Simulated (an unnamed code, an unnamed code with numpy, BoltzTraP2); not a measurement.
# MgI2 (invented, fluorite type): deformation potentials from strained cells

Aim: how do the band edges of MgI2 (invented, fluorite type) move and split under small strains? The cell was relaxed beforehand at this level; its volume lies 23.7 % over that of the starting entry.

Method: DFT PBE, scalar-relativistic, plane waves, PAW, in the unnamed code.

This is a report of a sequence of runs, with most program output left out.

### 1. The structure

Symmetry: Fm-3m, No. 225, cubic system. The conventional cell has a = 7.528 Å, b = 7.528 Å, c = 7.528 Å, α = 90.00°, β = 90.00°, γ = 90.00°. Mg has 8 I at 3.26 Å nearest. Nearest to I lie 4 Mg at 3.26 Å. Farther neighbours and most contacts between anions are not listed.

### 2. Tight relaxation

The runs that follow take small differences, which need a base closer to rest than an ordinary relaxation gives.

Input file input.yaml:

```yaml
crystal:
  lattice:
    - [0.0, 3.7639851977, 3.7639851977]
    - [3.7639851977, 0.0, 3.7639851977]
    - [3.7639851977, 3.7639851977, 0.0]
  atoms:
    - { symbol: Mg, position: [0.0, 0.0, 0.0] }
    - { symbol: I, position: [0.25, 0.25, 0.25] }
    - { symbol: I, position: [0.75, 0.75, 0.75] }
kpoints:
  mp_grid: { grid: [8, 8, 8] }
hamiltonian:
  xc: pbe
scf:
  occupations: { method: fixed }
output:
  forces: true
  stress: true
  eigenvalues: true
relax:
  adjacent_minimum: "off"
  f_tol: 0.001
  max_steps: 60
  cell: { stress_tol: 0.01 }
```

Started as:

```
> dft run input.yaml --threads 2 --pin off --max-ram 5120MiB --backend cpu --events-out ev --progress --plain --runs-dir out
```

It took 8.3 s on 2 threads of Arm Neoverse V2, shared host; peak memory 0.38 GiB.

Little changed from the start: no atom moved by 0.005 Å and no cell edge by 0.1 %.

This step gave:

```yaml
free_energy: -16951.4948 eV
pressure: 0.002370 GPa
energy_per_atom: -5650.4983 eV
volume_per_atom: 35.57 Å³
vbm_k: 0, -0.5, -0.5
cbm_k: 0, 0, 0
gap_on_the_ground_state_mesh: 0.5959 eV
direct_gap_on_the_ground_state_mesh: 1.093 eV
```

### 3. Curvature at the band edges

The curvature is taken from levels at small steps around each extremum, in 13 directions and at two step lengths.

Input file input.yaml:

```yaml
crystal:
  lattice:
    - [0.0, 3.7645411091, 3.7645411091]
    - [3.7645411091, 0.0, 3.7645411091]
    - [3.7645411091, 3.7645411091, 0.0]
  atoms:
    - { symbol: Mg, position: [0.0, 0.0, 0.0] }
    - { symbol: I, position: [0.25, 0.25, 0.25] }
    - { symbol: I, position: [0.75, 0.75, 0.75] }
kpoints:
  mp_grid: { grid: [8, 8, 8] }
hamiltonian:
  xc: pbe
scf:
  occupations: { method: gaussian, width: 0.01 }
  n_extra_bands: 9
output:
  eigenvalues: true
  eigenstates:
    kpoints:
      - [0.0, 0.0, 0.0]
      - [0.0, 0.004793163, 0.004793163]
      - [0.004793163, 0.0, 0.004793163]
      - [0.004793163, 0.004793163, 0.0]
      - [0.003389278, 0.003389278, 0.006778556]
      - [-0.003389278, 0.003389278, 0.0]
      - [0.003389278, 0.006778556, 0.003389278]
      - [-0.003389278, 0.0, 0.003389278]
      [... 151 more points cut here ...]
checkpoint:
  read: start.run
  write: ck
  compress: false
  write_wavefunctions: false
  write_every: 100000
```

Elapsed: 12 s, on 2 threads; peak memory 0.47 GiB; 24 s of CPU time.

This step gave:

```yaml
gap: 0.5958 eV
gap_on_the_ground_state_mesh: 0.5958 eV
least_direct_gap_at_the_extrema: 1.093 eV
```

Principal masses from central differences at 0.008 and 0.03 1/Å; none where several bands meet, where no mass tensor could be fitted or where the gap at the point is too small for a parabola. Band extrema:

```tsv
band	point	k1	k2	k3	valleys in the zone	degeneracy	E - E_VBM (eV)	direct gap there (eV)	m1 (m_e)	m2 (m_e)	m3 (m_e)	DOS mass of one valley (m_e)	conductivity mass (m_e)	non-parabolicity (1/eV)
conduction	Γ	0	0	0	1	1	0.5958	1.688	0.159	0.159	0.159	0.159	0.159	-
conduction	X	0	-0.5	-0.5	3	1	1.093	1.093	0.424	0.424	1.71	0.675	0.566	-
valence	X	0	-0.5	-0.5	3	1	0	1.093	0.246	2.1	2.1	1.03	0.597	-
```

The refined gap is 0.596 eV, within a few meV of the value on the ground-state mesh. Spin–orbit coupling is left out, and with these heavy atoms it can move the edges and change the masses.

### 4. Strained cell: uniform, +0.5 %

Uniform scaling of the cell gives the volume potentials and the stiffness against it.

The cell differs from the one that the last finished run ended in (a 5.324 → 5.350 Å, b 5.324 → 5.350 Å, c 5.324 → 5.350 Å).

Input file input.yaml:

```yaml
crystal:
  lattice:
    - [0.0, 3.7833638146, 3.7833638146]
    - [3.7833638146, 0.0, 3.7833638146]
    - [3.7833638146, 3.7833638146, 0.0]
  atoms:
    - { symbol: Mg, position: [0.0, 0.0, 0.0] }
    - { symbol: I, position: [0.25, 0.25, 0.25] }
    - { symbol: I, position: [0.75, 0.75, 0.75] }
kpoints:
  mp_grid: { grid: [6, 6, 6] }
hamiltonian:
  xc: pbe
scf:
  occupations: { method: gaussian, width: 0.01 }
  n_extra_bands: 6
output:
  forces: true
  stress: true
  eigenvalues: true
  eigenstates:
    kpoints:
      - [0.0, 0.0, 0.0]
      - [0.0, 0.5, 0.5]
      - [0.5, 0.0, 0.5]
      - [0.5, 0.5, 0.0]
      - [0.0, 0.5, 0.5]
      - [0.5, 0.0, 0.5]
      - [0.5, 0.5, 0.0]
  write_potential: true
  volumetric_format: npy
```

The job ended after 2.2 s (2 threads; peak memory 0.35 GiB; 4.2 s of CPU time).

From the run's Fermi level; bands 1 to 22 are filled. Levels at the listed points:

```tsv
k1	k2	k3	band 20 (eV)	band 21 (eV)	band 22 (eV)	band 23 (eV)	band 24 (eV)	band 25 (eV)
0	0	0	-1.345	-1.345	-1.345	0.2839	2.902	2.902
0	0.5	0.5	-0.7603	-0.7603	-0.2841	0.8393	3.791	6.123
0.5	0	0.5	-0.7603	-0.7603	-0.2841	0.8393	3.791	6.123
0.5	0.5	0	-0.7603	-0.7603	-0.2841	0.8393	3.791	6.123
0	0.5	0.5	-0.7603	-0.7603	-0.2841	0.8393	3.791	6.123
0.5	0	0.5	-0.7603	-0.7603	-0.2841	0.8393	3.791	6.123
0.5	0.5	0	-0.7603	-0.7603	-0.2841	0.8393	3.791	6.123
```

The pressure is -0.41 GPa.

The run ends at a pressure of -0.41 GPa.

### 5. Strained cell: uniform, -0.5 %

The opposite sign, so that central differences cancel the even orders.

The cell differs from the one that the last finished run ended in (a 5.350 → 5.297 Å, b 5.350 → 5.297 Å, c 5.350 → 5.297 Å).

Edit input.yaml of step 4 so:

```diff
@@ -2,5 +2,5 @@
   lattice:
-    - [0.0, 3.7833638146, 3.7833638146]
-    - [3.7833638146, 0.0, 3.7833638146]
-    - [3.7833638146, 3.7833638146, 0.0]
+    - [0.0, 3.7457184035, 3.7457184035]
+    - [3.7457184035, 0.0, 3.7457184035]
+    - [3.7457184035, 3.7457184035, 0.0]
   atoms:
```

Wall time 2.2 s (2 threads); peak memory 0.35 GiB.

From the run's Fermi level; bands 1 to 22 are filled. Levels at the listed points:

```tsv
k1	k2	k3	band 20 (eV)	band 21 (eV)	band 22 (eV)	band 23 (eV)	band 24 (eV)	band 25 (eV)
0	0	0	-1.436	-1.436	-1.436	0.3118	2.787	2.787
0	0.5	0.5	-0.8184	-0.8184	-0.312	0.7467	3.798	6.144
0.5	0	0.5	-0.8184	-0.8184	-0.312	0.7467	3.798	6.144
0.5	0.5	0	-0.8184	-0.8184	-0.312	0.7467	3.798	6.144
0	0.5	0.5	-0.8184	-0.8184	-0.312	0.7467	3.798	6.144
0.5	0	0.5	-0.8184	-0.8184	-0.312	0.7467	3.798	6.144
0.5	0.5	0	-0.8184	-0.8184	-0.312	0.7467	3.798	6.144
```

The pressure is 0.45 GPa.

The run ends at a pressure of 0.45 GPa.

### 6. Strained cell: along z, +0.5 %

A stretch along z lowers the symmetry: it can split degenerate edges and shift valleys on the z axis against those on x and y.

The cell differs from the one that the last finished run ended in (a 5.297 → 5.337 Å, b 5.297 → 5.337 Å, c 5.297 → 5.324 Å).

Edit input.yaml of step 5 so:

```diff
@@ -2,5 +2,5 @@
   lattice:
-    - [0.0, 3.7457184035, 3.7457184035]
-    - [3.7457184035, 0.0, 3.7457184035]
-    - [3.7457184035, 3.7457184035, 0.0]
+    - [0.0, 3.7645411091, 3.7833638146]
+    - [3.7645411091, 0.0, 3.7833638146]
+    - [3.7645411091, 3.7645411091, 0.0]
   atoms:
```

Run time: 3.5 s. Hardware: 2 threads; peak memory 0.38 GiB.

From the run's Fermi level; bands 1 to 22 are filled. Levels at the listed points:

```tsv
k1	k2	k3	band 20 (eV)	band 21 (eV)	band 22 (eV)	band 23 (eV)	band 24 (eV)	band 25 (eV)
0	0	0	-1.422	-1.361	-1.361	0.2861	2.857	2.858
0	0.5	0.5	-0.819	-0.7618	-0.2863	0.7936	3.78	6.099
0.5	0	0.5	-0.819	-0.7618	-0.2863	0.7936	3.78	6.099
0.5	0.5	0	-0.7765	-0.7765	-0.3266	0.822	3.798	6.12
0	0.5	0.5	-0.819	-0.7618	-0.2863	0.7936	3.78	6.099
0.5	0	0.5	-0.819	-0.7618	-0.2863	0.7936	3.78	6.099
0.5	0.5	0	-0.7765	-0.7765	-0.3266	0.822	3.798	6.12
```

At this level the gap is 0.57 eV on the k-mesh of the self-consistent run, which can miss the band edges.

### 7. Strained cell: along z, -0.5 %

The same strain reversed: the difference of the two runs gives the linear term.

The cell differs from the one that the last finished run ended in (a 5.337 → 5.311 Å, b 5.337 → 5.311 Å, γ 59.8 → 60.2°).

Edit input.yaml of step 6 so:

```diff
@@ -2,4 +2,4 @@
   lattice:
-    - [0.0, 3.7645411091, 3.7833638146]
-    - [3.7645411091, 0.0, 3.7833638146]
+    - [0.0, 3.7645411091, 3.7457184035]
+    - [3.7645411091, 0.0, 3.7457184035]
     - [3.7645411091, 3.7645411091, 0.0]
```

The job ended after 3.5 s (2 threads; peak memory 0.37 GiB).

From the run's Fermi level; bands 1 to 22 are filled. Levels at the listed points:

```tsv
k1	k2	k3	band 20 (eV)	band 21 (eV)	band 22 (eV)	band 23 (eV)	band 24 (eV)	band 25 (eV)
0	0	0	-1.439	-1.439	-1.377	0.2884	2.812	2.812
0	0.5	0.5	-0.8368	-0.7781	-0.3297	0.7747	3.787	6.096
0.5	0	0.5	-0.8368	-0.7781	-0.3297	0.7747	3.787	6.096
0.5	0.5	0	-0.8216	-0.8216	-0.2884	0.7462	3.77	6.127
0	0.5	0.5	-0.8368	-0.7781	-0.3297	0.7747	3.787	6.096
0.5	0	0.5	-0.8368	-0.7781	-0.3297	0.7747	3.787	6.096
0.5	0.5	0	-0.8216	-0.8216	-0.2884	0.7462	3.77	6.127
```

The run ends at a pressure of 0.15 GPa.

### 8. Strained cell: shear along [111], +0.5 %

A shear along [111] gives the trigonal potential and C44. The ions follow it, since the sublattices can shift against each other.

The cell differs from the one that the last finished run ended in (a 5.311 → 5.351 Å, b 5.311 → 5.351 Å, c 5.324 → 5.351 Å, α 59.9 → 59.3°, β 59.9 → 59.3°, γ 60.2 → 59.3°).

input.yaml, the sections that differ from step 7:

```yaml
crystal:
  lattice:
    - [0.0376454111, 3.7833638146, 3.7833638146]
    - [3.7833638146, 0.0376454111, 3.7833638146]
    - [3.7833638146, 3.7833638146, 0.0376454111]
  atoms:
    - { symbol: Mg, position: [0.0, 0.0, 0.0] }
    - { symbol: I, position: [0.25, 0.25, 0.25] }
    - { symbol: I, position: [0.75, 0.75, 0.75] }
relax:
  adjacent_minimum: "off"
  f_tol: 0.002
  max_steps: 30
# kpoints, hamiltonian, scf, output: as in step 7
```

Wall time 8.3 s (2 threads); peak memory 0.4 GiB; 16 s of CPU time.

From the run's Fermi level; bands 1 to 22 are filled. Levels at the listed points:

```tsv
k1	k2	k3	band 20 (eV)	band 21 (eV)	band 22 (eV)	band 23 (eV)	band 24 (eV)	band 25 (eV)
0	0	0	-1.422	-1.422	-1.328	0.3001	2.76	2.889
0	0.5	0.5	-0.8151	-0.7673	-0.3003	0.7977	3.792	6.122
0.5	0	0.5	-0.8151	-0.7673	-0.3003	0.7977	3.792	6.122
0.5	0.5	0	-0.8151	-0.7673	-0.3003	0.7977	3.792	6.122
0	0.5	0.5	-0.8151	-0.7673	-0.3003	0.7977	3.792	6.122
0.5	0	0.5	-0.8151	-0.7673	-0.3003	0.7977	3.792	6.122
0.5	0.5	0	-0.8151	-0.7673	-0.3003	0.7977	3.792	6.122
```

### 9. Strained cell: shear along [111], -0.5 %

The cell differs from the one that the last finished run ended in (a 5.351 → 5.297 Å, b 5.351 → 5.297 Å, c 5.351 → 5.297 Å, α 59.3 → 60.7°, β 59.3 → 60.7°, γ 59.3 → 60.7°).

Edit input.yaml of step 8 so:

```diff
@@ -2,5 +2,5 @@
   lattice:
-    - [0.0376454111, 3.7833638146, 3.7833638146]
-    - [3.7833638146, 0.0376454111, 3.7833638146]
-    - [3.7833638146, 3.7833638146, 0.0376454111]
+    - [-0.0376454111, 3.7457184035, 3.7457184035]
+    - [3.7457184035, -0.0376454111, 3.7457184035]
+    - [3.7457184035, 3.7457184035, -0.0376454111]
   atoms:
```

Elapsed: 8.8 s, on 2 threads; peak memory 0.4 GiB; 17 s of CPU time.

From the run's Fermi level; bands 1 to 22 are filled. Levels at the listed points:

```tsv
k1	k2	k3	band 20 (eV)	band 21 (eV)	band 22 (eV)	band 23 (eV)	band 24 (eV)	band 25 (eV)
0	0	0	-1.455	-1.358	-1.358	0.3002	2.801	2.801
0	0.5	0.5	-0.8175	-0.7651	-0.3004	0.7977	3.792	6.133
0.5	0	0.5	-0.8175	-0.7651	-0.3004	0.7977	3.792	6.133
0.5	0.5	0	-0.8175	-0.7651	-0.3004	0.7977	3.792	6.133
0	0.5	0.5	-0.8175	-0.7651	-0.3004	0.7977	3.792	6.133
0.5	0	0.5	-0.8175	-0.7651	-0.3004	0.7977	3.792	6.133
0.5	0.5	0	-0.8175	-0.7651	-0.3004	0.7977	3.792	6.133
```

### 10. Deformation potentials

Levels of different cells share no zero. Differences between bands need none; single edges are taken against the potential at the nuclei and a deep semicore band.

This step: DFT PBE, scalar-relativistic, plane waves, PAW (unnamed code with numpy post-processing).

Numbers from this step:

```yaml
bulk_modulus: 28.7 GPa
conduction_volume_potential: -1.215 eV, from the deepest semicore band
valence_volume_potential: 0.64 eV, from the deepest semicore band
c11: 85.2 GPa
c12: 0.4 GPa
c44: -17.1 GPa
u_of_the_x_valleys: 5.693 eV, Herring-Vogt Xi_u of that conduction valley
volume_deformation_potential_of_the_gap: -1.855 eV, dE_gap/dlnV
pressure_coefficient_of_the_gap: 64.7 meV/GPa
```

Central differences at +-0.005; hydro per unit volume strain; trig: xy = yz = xz; mean over a degenerate set; potential at the nuclei: smooth potential under a Gaussian of 0.2 Å, mean over atoms; neither reference gives absolute potentials. Deformation, by row:

```tsv
strain	band	point	kx (Å⁻¹)	ky (Å⁻¹)	kz (Å⁻¹)	dE/d(strain), from the electrostatic potential at the nuclei (eV)	the same from the deepest semicore band (eV)	lowest branch less the mean (eV)	highest branch less the mean (eV)
hydro	conduction	Γ	0	0	0	-3.531	-1.215	-	-
hydro	conduction	X	-0.835	0	0	0.484	2.8	-	-
hydro	valence	X	-0.835	0	0	-1.676	0.64	-	-
zz	conduction	Γ	0	0	0	-3.529	-1.214	-	-
zz	conduction	X	-0.835	0	0	-1.414	0.902	-	-
zz	conduction	X	0	0	-0.835	4.279	6.594	-	-
zz	valence	X	-0.835	0	0	1.048	3.364	-	-
zz	valence	X	0	0	-0.835	-7.122	-4.807	-	-
trig	conduction	Γ	0	0	0	-0.013	-0.006	-	-
trig	conduction	X	-0.835	0	0	-0.013	-0.006	-	-
trig	valence	X	-0.835	0	0	-0.001	0.006	-	-
```

One per cent more volume, by uniform scaling, moves the gap of 0.60 eV by -19 meV.

### 11. Outcome

```json
{"bulk modulus": "28.7 GPa", "conduction volume potential": "-1.215 eV, from the deepest semicore band", "valence volume potential": "0.64 eV, from the deepest semicore band", "C11": "85.2 GPa", "C12": "0.4 GPa", "C44": "-17.1 GPa", "Ξu of the X valleys": "5.693 eV, Herring-Vogt Xi_u of that conduction valley", "volume deformation potential of the gap": "-1.855 eV, dE_gap/dlnV", "pressure coefficient of the gap": "64.7 meV/GPa"}
```

What this shows: The gap changes by -1.85 eV per unit of uniform volume strain, and by 65 meV per GPa of hydrostatic pressure. Uniform shrinking of the cell opens the gap. Strain of the matching symmetry splits the higher X valleys, which are nearly empty at low doping. Differences between bands need no reference. Shifts of a single edge depend on the reference, and neither one used here is absolute. Spin–orbit coupling is left out, which can shift and split bands of the heavier elements. The structure was built on a prototype and is not known to exist; its stability against other structures was not tested. A zone-centre mode is imaginary: this structure is unstable and would distort. An elastic constant combination is negative: this structure is mechanically unstable.

[Launcher and loader lines and one remark on files are left out of these logs.]

[Logs are printed without paths, hosts, clocks, repeated set-up lines and the standing remarks that a program may print on its own settings, such as how far it seeks lower states.]

[Hosts, paths, dates, database ids (printed as entryN), source tags and the programs' standing remarks are cut or masked in the printed files.]
